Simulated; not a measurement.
# Quasiparticle gap of PtSe2/PtSe2 (commensurate twisted bilayer)

Wanted: the gap of PtSe2/PtSe2 (commensurate twisted bilayer) with a many-body correction, and the time that it takes.

Calculated with an electronic-structure code; PBE, then G0W0 on it, plane waves, PAW.

## 1. The structure

The cell holds 42 atoms: 14 Pt and 28 Se. Its edges and angles: a = 9.895 Å, b = 9.895 Å, c = 44.500 Å, α = 90.0°, β = 90.0°, γ = 120.0°. It derives from Pt1Se2. Regions: layer 1 (PtSe2), 21 atoms (7 Pt and 14 Se); layer 2 (PtSe2), 21 atoms (7 Pt and 14 Se). Vacuum lies along c.

The start is a generated structure, not a measured one. At the settings of the band run the largest force is still 0.10 eV/Å. Spin-orbit coupling is left out unless a step names it. The Coulomb interaction is cut off across the vacuum.

## 2. Relaxation

The structure is relaxed first.

This step: DFT, PBE-D3(BJ), plane waves, PAW; PAW set soft_1.

input.yaml reads:

```yaml
crystal:
  lattice:
    - [9.8951099034, 0.0, 0.0]
    - [-4.9475549517, 8.5694165496, 0.0]
    - [0.0, 0.0, 44.5]
  atoms:
    - { symbol: Pt, position: [0.380952381, 0.4761904762, 0.4323595506] }
    - { symbol: Pt, position: [0.5238095238, 0.9047619048, 0.4323595506] }
    - { symbol: Pt, position: [0.6666666667, 0.3333333333, 0.4323595506] }
    - { symbol: Pt, position: [0.8095238095, 0.7619047619, 0.4323595506] }
    - { symbol: Pt, position: [0.9523809524, 0.1904761905, 0.4323595506] }
    - { symbol: Pt, position: [0.0952380952, 0.619047619, 0.4323595506] }
    - { symbol: Pt, position: [0.2380952381, 0.0476190476, 0.4323595506] }
    - { symbol: Se, position: [0.5714285714, 0.7142857143, 0.4617977528] }
    - { symbol: Se, position: [0.7142857143, 0.1428571429, 0.4617977528] }
    - { symbol: Se, position: [0.8571428571, 0.5714285714, 0.4617977528] }
    - { symbol: Se, position: [0.0, 0.0, 0.4617977528] }
    - { symbol: Se, position: [0.1428571429, 0.4285714286, 0.4617977528] }
    - { symbol: Se, position: [0.2857142857, 0.8571428571, 0.4617977528] }
    - { symbol: Se, position: [0.4285714286, 0.2857142857, 0.4617977528] }
    - { symbol: Se, position: [0.619047619, 0.5238095238, 0.4029213483] }
    - { symbol: Se, position: [0.7619047619, 0.9523809524, 0.4029213483] }
    - { symbol: Se, position: [0.9047619048, 0.380952381, 0.4029213483] }
    - { symbol: Se, position: [0.0476190476, 0.8095238095, 0.4029213483] }
    - { symbol: Se, position: [0.1904761905, 0.2380952381, 0.4029213483] }
    - { symbol: Se, position: [0.3333333333, 0.6666666667, 0.4029213483] }
    - { symbol: Se, position: [0.4761904762, 0.0952380952, 0.4029213483] }
    - { symbol: Pt, position: [0.8095238095, 0.0476190476, 0.5676404494] }
    - { symbol: Pt, position: [0.0952380952, 0.4761904762, 0.5676404494] }
    - { symbol: Pt, position: [0.380952381, 0.9047619048, 0.5676404494] }
    - { symbol: Pt, position: [0.6666666667, 0.3333333333, 0.5676404494] }
    - { symbol: Pt, position: [0.9523809524, 0.7619047619, 0.5676404494] }
    - { symbol: Pt, position: [0.2380952381, 0.1904761905, 0.5676404494] }
    - { symbol: Pt, position: [0.5238095238, 0.619047619, 0.5676404494] }
    - { symbol: Se, position: [0.5714285714, 0.8571428571, 0.5970786517] }
    - { symbol: Se, position: [0.8571428571, 0.2857142857, 0.5970786517] }
    - { symbol: Se, position: [0.1428571429, 0.7142857143, 0.5970786517] }
    - { symbol: Se, position: [0.4285714286, 0.1428571429, 0.5970786517] }
    - { symbol: Se, position: [0.7142857143, 0.5714285714, 0.5970786517] }
    - { symbol: Se, position: [0.0, 0.0, 0.5970786517] }
    - { symbol: Se, position: [0.2857142857, 0.4285714286, 0.5970786517] }
    - { symbol: Se, position: [0.619047619, 0.0952380952, 0.5382022472] }
    - { symbol: Se, position: [0.9047619048, 0.5238095238, 0.5382022472] }
    - { symbol: Se, position: [0.1904761905, 0.9523809524, 0.5382022472] }
    - { symbol: Se, position: [0.4761904762, 0.380952381, 0.5382022472] }
    - { symbol: Se, position: [0.7619047619, 0.8095238095, 0.5382022472] }
    - { symbol: Se, position: [0.0476190476, 0.2380952381, 0.5382022472] }
    - { symbol: Se, position: [0.3333333333, 0.6666666667, 0.5382022472] }
  periodic: [true, true, false]
kpoints:
  mp_grid: { grid: [3, 3, 1] }
hamiltonian:
  xc: pbe
  dispersion: d3bj
  pseudopotentials: { kind: paw, paw: { folder: soft_1 } }
scf:
  occupations: { method: fermi_dirac, width: 0.02 }
relax:
  f_tol: 0.02
  max_steps: 100
```

On the command line:

```bash
$ dft run input.yaml --threads 32 --pin off --max-ram 82944MiB --backend cuda --events-out ev --progress --plain --runs-dir out --devices 1 --max-vram 78GiB
```

Numbers of over 12 decimals in the logs are rounded to 6 here.

Output:

```text
The last accepted step is kept in <dir> (removed where the run ends without a failure and the disk answers)
GPUs: using 1 of 1 available (devices: 1).
Engine: dft, aarch64-unknown-linux-gnu
Pseudopotentials: kind: paw
Pseudopotential: Pt, paw, valence charge 18, recommended cutoff 420 eV (normal), soft_1/Pt.paw
Pseudopotential: Se, paw, valence charge 16, recommended cutoff 420 eV (normal), soft_1/Se.paw
Functional definition: PBE
  parameter kappa = 0.804
  parameter beta = 0.066725
  exchange = pbe_x(kappa = kappa, mu = beta*pi^2/3)
  correlation = pbe_c(beta = beta)
[...]
Crystal: 42 atoms, lattice volume = 3773.392 Å³
Basis set: ecut = 420 eV, 73901 PW (Γ), exchange–correlation on 144×144×600 points (8 copies of the dense FFT grid, shifted against one another)
Bands: 420, of which v1, the nominal top of the filled ones, is band 350 counted from 1 (349 counted from 0)
Symmetry: 6 space group operations
Space group: P321 (ITA 150), of the structure as read, at distance tolerance 1.6e-4 Å
k-points: 3 of 9 (time reversal used)
Non-local potential: Pt, projectors of the file, l = 0: 3, l = 1: 2, l = 2: 2, l = 3: 1
Non-local potential: Se, projectors of the file, l = 0: 2, l = 1: 2, l = 2: 3, l = 3: 1
PAW form: soft (Blöchl's): semilocal exchange-correlation on the pseudo side does not see the compensation charge
PAW one-centre angular grid: Pt, 590 points (default); XC on 64 Gauss nodes
PAW one-centre angular grid: Se, 590 points (default); XC on 64 Gauss nodes
Initial density: superposition of atomic densities (neutral atoms: chi_scale 0, normalization atom)
Initial wavefunctions: pseudopotential atomic-orbital guess
[...]
Functional: x = pbe(κ = 0.804, μ = 0.219515), c = pbe(β = 0.066725)
SCF iter   1: F=—  HF=-328522.539117 eV  |F-HF|=—  |Δ(HF+E_count)|=         —  Δρ=3.89e-2  dr2=6.32e1  ethr=3.10e-3  ⟨swp⟩=10.3  Hψ=5832  notcnv=0  defer=54
preconditioner: auto → Resta (q_TF=auto, 2.060 Å⁻¹)  ε∞=2.3  [insulator: Δε(μ)=1.293 eV  Ē_g=9.286 eV  σ=0.020 eV  W_gap=1.00  n_scr=562 (ndim 8)  ℏωp=10.6 eV  f_vac=0.727  D(μ)=0.00/eV (n_scr^D=0)  ε∞_Penn≈2.3  vacuum switching on, ρ_ref=6.3e-3 e/Å³]
SCF iter   2: F=—  HF=-328518.260563 eV  |F-HF|=—  |Δ(HF+E_count)|=    4.28e0  Δρ=2.26e-2  dr2=3.79e1  ethr=3.10e-3  ⟨swp⟩=4.0  Hψ=2904  notcnv=0  defer=187
[...]
SCF iter  11: F=-328511.226761 eV  HF=-328511.226762 eV  |F-HF|=1.17e-6  |Δ(HF+E_count)|=   6.50e-6  Δρ=6.68e-6  dr2=3.45e-6  ethr=1.43e-9  ⟨swp⟩=5.0  Hψ=4211  notcnv=0
SCF 1 converged in 11 iterations: F = -328511.226761 eV  dr2 = 3.45e-6
  greatest PAW one-centre occupation: 1.000 electrons in one spin orbital (limit 2), on the Pt atom at site 24 (counted from 0), in its partial waves of l = 0
relax step   1: F+E_penalty+E_count = -328511.22676117 eV  Δ(F+E_penalty+E_count) = +0.000e0 eV  max|allowed force component| = 7.868e-2 eV/Å  Δτ_max = 0.0000 Å  (11 SCF iters, dr2 threshold 1.00e-5 eV, accepted)
[...]
relax step   2: F+E_penalty+E_count = -328511.39413495 eV  Δ(F+E_penalty+E_count) = -1.674e-1 eV  max|allowed force component| = 1.497e-1 eV/Å  Δτ_max = 0.1948 Å  (12 SCF iters, accepted)
[...]
relax step   3: F+E_penalty+E_count = -328511.39520658 eV  Δ(F+E_penalty+E_count) = -1.072e-3 eV  max|allowed force component| = 1.423e-1 eV/Å  Δτ_max = 0.0553 Å  (8 SCF iters, dr2 threshold 1.40e-6 eV, accepted)
[...]
relax step   4: F+E_penalty+E_count = -328511.40495329 eV  Δ(F+E_penalty+E_count) = -9.747e-3 eV  max|allowed force component| = 3.813e-3 eV/Å  Δτ_max = 0.0161 Å  (6 SCF iters, dr2 threshold 1.83e-5 eV, accepted)
[...]
relax step   5: F+E_penalty+E_count = -328511.40495451 eV  Δ(F+E_penalty+E_count) = -1.226e-6 eV  max|allowed force component| = 3.909e-3 eV/Å  Δτ_max = 0.0000 Å  (5 SCF iters, accepted)
SCF converged after 5 iterations
[...]
atom  26  Pt     0.00220409    -0.00102060    -0.00155815
  atom  27  Pt    -0.00021818     0.00241910    -0.00155815
  atom  28  Pt    -0.00175441     0.00277877     0.00307280
  atom  29  Se     0.00075351    -0.00355967     0.00073604
  atom  30  Se     0.00015212     0.00162794    -0.00001289
  atom  31  Se     0.00270601     0.00243240     0.00073604
  atom  32  Se     0.00133378    -0.00094571    -0.00001289
  atom  33  Se    -0.00148590    -0.00068223    -0.00001289
  atom  34  Se    -0.00000000    -0.00000000    -0.00038353
  atom  35  Se    -0.00345952     0.00112728     0.00073604
  atom  36  Se     0.00097182    -0.00038078     0.00240615
  atom  37  Se    -0.00015615     0.00103201     0.00240615
  atom  38  Se    -0.00175965    -0.00019194     0.00196332
  atom  39  Se    -0.00081567    -0.00065124     0.00240615
  atom  40  Se     0.00071360     0.00161987     0.00196332
  atom  41  Se     0.00104605    -0.00142794     0.00196332
  atom  42  Se     0.00000000    -0.00000000     0.00390936
  max |Σ_I F_I| component: 1.47e-17 eV/Å
--- Relaxed structure (5 steps of the walk, 5 accepted, 0 SCFs on fresh bases) ---
  F+E_penalty+E_count = -328511.40495451 eV   max|allowed force component| = 3.909e-3 eV/Å
  cell:  # Å, volume = 3773.3917 Å³
    - [9.895110, 0.0, 0.0]
    - [-4.947555, 8.569417, 0.0]
    - [0.0, 0.0, 44.5]
  atoms:
    - { symbol: Pt, position: [0.380657, 0.475595, 0.437205] }
    - { symbol: Pt, position: [0.524405, 0.905062, 0.437205] }
    - { symbol: Pt, position: [0.666667, 0.333333, 0.436502] }
    - { symbol: Pt, position: [0.808310, 0.762742, 0.436525] }
    - { symbol: Pt, position: [0.954432, 0.191690, 0.436525] }
    - { symbol: Pt, position: [0.094938, 0.619343, 0.437205] }
    - { symbol: Pt, position: [0.237258, 0.045568, 0.436525] }
    - { symbol: Se, position: [0.571176, 0.714160, 0.466472] }
    - { symbol: Se, position: [0.718929, 0.145661, 0.465521] }
    - { symbol: Se, position: [0.854339, 0.573268, 0.465521] }
    - { symbol: Se, position: [2.5109483540063124e-18, 0, 0.466065] }
    - { symbol: Se, position: [0.142984, 0.428824, 0.466472] }
    - { symbol: Se, position: [0.285840, 0.857016, 0.466472] }
    - { symbol: Se, position: [0.426732, 0.281071, 0.465521] }
    - { symbol: Se, position: [0.617553, 0.523966, 0.407359] }
    - { symbol: Se, position: [0.761900, 0.954560, 0.407171] }
    - { symbol: Se, position: [0.906413, 0.382447, 0.407359] }
    - { symbol: Se, position: [0.045440, 0.807340, 0.407171] }
    - { symbol: Se, position: [0.192660, 0.238100, 0.407171] }
    - { symbol: Se, position: [0.333333, 0.666667, 0.408181] }
    - { symbol: Se, position: [0.476034, 0.093587, 0.407359] }
    - { symbol: Pt, position: [0.808928, 0.047323, 0.562795] }
    - { symbol: Pt, position: [0.096076, 0.474977, 0.563475] }
    - { symbol: Pt, position: [0.378901, 0.903924, 0.563475] }
    - { symbol: Pt, position: [0.666667, 0.333333, 0.563498] }
    - { symbol: Pt, position: [0.952677, 0.761605, 0.562795] }
    - { symbol: Pt, position: [0.238395, 0.191072, 0.562795] }
    - { symbol: Pt, position: [0.525023, 0.621099, 0.563475] }
    - { symbol: Se, position: [0.571433, 0.859327, 0.592829] }
    - { symbol: Se, position: [0.857299, 0.284220, 0.592641] }
    - { symbol: Se, position: [0.140673, 0.712106, 0.592829] }
    - { symbol: Se, position: [0.426920, 0.142701, 0.592641] }
    - { symbol: Se, position: [0.715780, 0.573080, 0.592641] }
    - { symbol: Se, position: [-2.9817241342921217e-18, 0, 0.591819] }
    - { symbol: Se, position: [0.287894, 0.428567, 0.592829] }
    - { symbol: Se, position: [0.614405, 0.093399, 0.534479] }
    - { symbol: Se, position: [0.906601, 0.521006, 0.534479] }
    - { symbol: Se, position: [0.190350, 0.952507, 0.533528] }
    - { symbol: Se, position: [0.478994, 0.385595, 0.534479] }
    - { symbol: Se, position: [0.762157, 0.809650, 0.533528] }
    - { symbol: Se, position: [0.047493, 0.237843, 0.533528] }
    - { symbol: Se, position: [0.333333, 0.666667, 0.533935] }
```

Run time: 7 s. Hardware: 1 × NVIDIA GB200 (shared by 2 runs) with 32 threads of Arm Neoverse V2, shared host; peak memory 2 GiB; 27 s of CPU time.

Step by step:

```csv
step,energy less that of the first step (eV),largest force component (eV/Å)
1,0.0000,0.0787
2,-0.1674,0.1497
3,-0.1684,0.1423
4,-0.1782,0.0038
5,-0.1782,0.0039
```

The run keeps the 6 symmetry operations that it works with, so distortions that break them were not tested.

The atoms that moved most (Å):

```
atom      dx      dy      dz  length
Se34   0.000   0.000  -0.234   0.234
Se20   0.000   0.000   0.234   0.234
 Pt2   0.004   0.003   0.216   0.216
 Pt6  -0.004   0.003   0.216   0.216
 Pt1   0.000  -0.005   0.216   0.216
Pt26   0.004  -0.003  -0.216   0.216
Pt22  -0.004  -0.003  -0.216   0.216
Pt27   0.000   0.005  -0.216   0.216
```

## 3. The PBE band structure

Levels along a band path and on the mesh show where this functional puts the band edges.

This step: DFT, PBE, plane waves, PAW; PAW set soft_1.

The cell differs from the one that the last finished run ended in (c 44.500 → 39.700 Å).

input.yaml reads:

```yaml
crystal:
  lattice:
    - [9.8951099034, 0.0, 0.0]
    - [-4.9475549517, 8.5694165496, 0.0]
    - [0.0, 0.0, 39.7]
  atoms:
    - { symbol: Pt, position: [0.380656822, 0.4755950478, 0.429612813] }
    - { symbol: Pt, position: [0.5244049522, 0.9050617742, 0.429612813] }
    - { symbol: Pt, position: [0.6666666667, 0.3333333333, 0.4288249824] }
    - { symbol: Pt, position: [0.8083103978, 0.7627422374, 0.4288508694] }
    - { symbol: Pt, position: [0.9544318397, 0.1916896022, 0.4288508694] }
    - { symbol: Pt, position: [0.0949382258, 0.619343178, 0.429612813] }
    - { symbol: Pt, position: [0.2372577626, 0.0455681603, 0.4288508694] }
    - { symbol: Se, position: [0.5711762349, 0.7141598695, 0.4624183261] }
    - { symbol: Se, position: [0.7189287298, 0.1456607157, 0.4613523405] }
    - { symbol: Se, position: [0.8543392843, 0.5732680141, 0.4613523405] }
    - { symbol: Se, position: [0.0, 0.0, 0.4619622182] }
    - { symbol: Se, position: [0.1429836347, 0.4288237651, 0.4624183261] }
    - { symbol: Se, position: [0.2858401305, 0.8570163653, 0.4624183261] }
    - { symbol: Se, position: [0.4267319859, 0.2810712702, 0.4613523405] }
    - { symbol: Se, position: [0.6175530008, 0.5239658452, 0.3961585411] }
    - { symbol: Se, position: [0.7618999003, 0.9545603029, 0.3959478065] }
    - { symbol: Se, position: [0.9064128444, 0.3824469992, 0.3961585411] }
    - { symbol: Se, position: [0.0454396971, 0.8073395975, 0.3959478065] }
    - { symbol: Se, position: [0.1926604025, 0.2381000997, 0.3959478065] }
    - { symbol: Se, position: [0.3333333333, 0.6666666667, 0.3970795916] }
    - { symbol: Se, position: [0.4760341548, 0.0935871556, 0.3961585411] }
    - { symbol: Pt, position: [0.8089283812, 0.0473234887, 0.570387187] }
    - { symbol: Pt, position: [0.0960755708, 0.4749770644, 0.5711491306] }
    - { symbol: Pt, position: [0.3789014937, 0.9039244292, 0.5711491306] }
    - { symbol: Pt, position: [0.6666666667, 0.3333333333, 0.5711750176] }
    - { symbol: Pt, position: [0.9526765113, 0.7616048925, 0.570387187] }
    - { symbol: Pt, position: [0.2383951075, 0.1910716188, 0.570387187] }
    - { symbol: Pt, position: [0.5250229356, 0.6210985063, 0.5711491306] }
    - { symbol: Se, position: [0.571433433, 0.8593270692, 0.6040521935] }
    - { symbol: Se, position: [0.8572991785, 0.2842196675, 0.6038414589] }
    - { symbol: Se, position: [0.1406729308, 0.7121063638, 0.6040521935] }
    - { symbol: Se, position: [0.426920489, 0.1427008215, 0.6038414589] }
    - { symbol: Se, position: [0.7157803325, 0.573079511, 0.6038414589] }
    - { symbol: Se, position: [0.0, 0.0, 0.6029204084] }
    - { symbol: Se, position: [0.2878936362, 0.428566567, 0.6040521935] }
    - { symbol: Se, position: [0.6144046035, 0.0933986525, 0.5386476595] }
    - { symbol: Se, position: [0.9066013475, 0.521005951, 0.5386476595] }
    - { symbol: Se, position: [0.1903496987, 0.9525067971, 0.5375816739] }
    - { symbol: Se, position: [0.478994049, 0.3855953965, 0.5386476595] }
    - { symbol: Se, position: [0.7621570985, 0.8096503013, 0.5375816739] }
    - { symbol: Se, position: [0.0474932029, 0.2378429015, 0.5375816739] }
    - { symbol: Se, position: [0.3333333333, 0.6666666667, 0.5380377818] }
  periodic: [true, true, false]
kpoints:
  mp_grid: { grid: [3, 3, 1] }
  band_path:
    path:
      - [0, 0, 0]
      - [0.5, 0, 0]
      - [0.3333333333333, 0.3333333333333, 0]
      - [0, 0, 0]
    npoints: 10
hamiltonian:
  xc: pbe
  pseudopotentials: { kind: paw, paw: { folder: soft_1 } }
scf:
  occupations: { method: fermi_dirac, width: 0.02 }
  n_extra_bands: 18
output:
  eigenvalues: true
  forces: true
  stress: true
```

Output:

```text
[...]
GPUs: using 1 of 1 available (devices: 1).
[...]
Crystal: 42 atoms, lattice volume = 3366.374 Å³
Basis set: ecut = 420 eV, 65941 PW (Γ), exchange–correlation on 144×144×540 points (8 copies of the dense FFT grid, shifted against one another)
Bands: 368, of which v1, the nominal top of the filled ones, is band 350 counted from 1 (349 counted from 0)
Symmetry: 6 space group operations
[...]
k-points: 3 of 9 (time reversal used)
[...]
SCF iter   1: F=—  HF=-328507.636259 eV  |F-HF|=—  |Δ(HF+E_count)|=         —  Δρ=4.09e-2  dr2=6.21e1  ethr=3.10e-3  ⟨swp⟩=10.0  Hψ=5446  notcnv=0
[...]
SCF iter   6: F=—  HF=-328496.508076 eV  |F-HF|=—  |Δ(HF+E_count)|=   1.73e-3  Δρ=3.04e-4  dr2=3.28e-3  ethr=1.30e-5  ⟨swp⟩=3.0  Hψ=1866  notcnv=0  defer=11
[...]
SCF iter  11: F=—  HF=-328496.506151 eV  |F-HF|=—  |Δ(HF+E_count)|=   2.81e-8  Δρ=4.29e-6  dr2=1.51e-6  ethr=3.17e-9  ⟨swp⟩=3.0  Hψ=1891  notcnv=0  defer=11
[...]
SCF iter  13: F=-328496.506154 eV  HF=-328496.506154 eV  |F-HF|=5.95e-8  |Δ(HF+E_count)|=   7.10e-7  Δρ=8.97e-7  dr2=6.24e-8  ethr=1.43e-11  ⟨swp⟩=16.0  Hψ=4977  notcnv=0
SCF 1 converged in 13 iterations: F = -328496.506154 eV  dr2 = 6.24e-8
[...]
NSCF: frozen V_eff on 31 k-points
SCF converged after 13 iterations
Free energy (F): -328496.506154 eV
[...]
Internal energy: -328496.506154 eV  (E = F + TS)
E sigma→0 (E₀):  -328496.506154 eV
Entropy (-TS):   -0.000000 eV (-0.000 meV/atom)
Fermi energy:    -4.763854 eV
[...]
```

Run time: 13 s. Hardware: 1 × NVIDIA GB200 (shared by 2 runs) with 32 threads; peak memory 2.3 GiB.

The column dr2 measures how far the density is from self-consistency, as an energy; F and HF (Harris–Foulkes) agree once it is small.

This step gave:

```yaml
filled_bands: 350
gap: 0.6091 eV
valence_top_at: k = (0.350, 0.000, 0.000)
conduction_bottom_at: k = (0.383, 0.233, 0.000)
least_direct_gap: 0.6973 eV
cell_height: 39.70 Å
thickness_between_outer_atoms: 8.262 Å
ionisation_potential_top_face: 5.087 eV
electron_affinity_top_face: 4.478 eV
```

Over mesh and path the gap is 0.609 eV, in a supercell, where edges may be folded.

The electronic bands at the labelled points (eV, zero at the top of the highest nominally filled band):

| point | band 347 | band 348 | band 349 | band 350 | band 351 | band 352 | band 353 | band 354 |
| --- | --- | --- | --- | --- | --- | --- | --- | --- |
| Γ | -0.69 | -0.65 | -0.65 | -0.37 | 0.87 | 0.88 | 0.88 | 0.91 |
| halfway | -0.68 | -0.63 | -0.44 | -0.07 | 0.76 | 0.82 | 0.85 | 0.87 |
| M | -0.76 | -0.72 | -0.14 | -0.05 | 0.83 | 0.86 | 0.91 | 0.91 |
| halfway | -0.78 | -0.54 | -0.19 | -0.12 | 0.64 | 0.81 | 0.81 | 1.00 |
| K | -0.83 | -0.31 | -0.31 | -0.23 | 0.64 | 0.66 | 0.66 | 1.08 |
| halfway | -0.67 | -0.56 | -0.45 | -0.04 | 0.77 | 0.79 | 0.89 | 0.89 |
| Γ | -0.69 | -0.65 | -0.65 | -0.37 | 0.87 | 0.88 | 0.88 | 0.91 |

(Part 1 of 2 ends here.)

[Paths, hosts, dates, memory and timing lines, banners, echoed tables and standing remarks are left out of the program output.]

[Logs are printed without paths, hosts, clocks, repeated set-up lines and the standing remarks that a program may print on its own settings, such as how far it seeks lower states.]

[Runs of the session that timed out or met a known fault of the program may be left out.]

[Cells called generated may have been cut or substituted from an entry of the Crystallography Open Database or the Materials Project.]

[Hosts, paths, dates, database ids (printed as entryN), source tags and the programs' standing remarks are cut or masked in the printed files.]
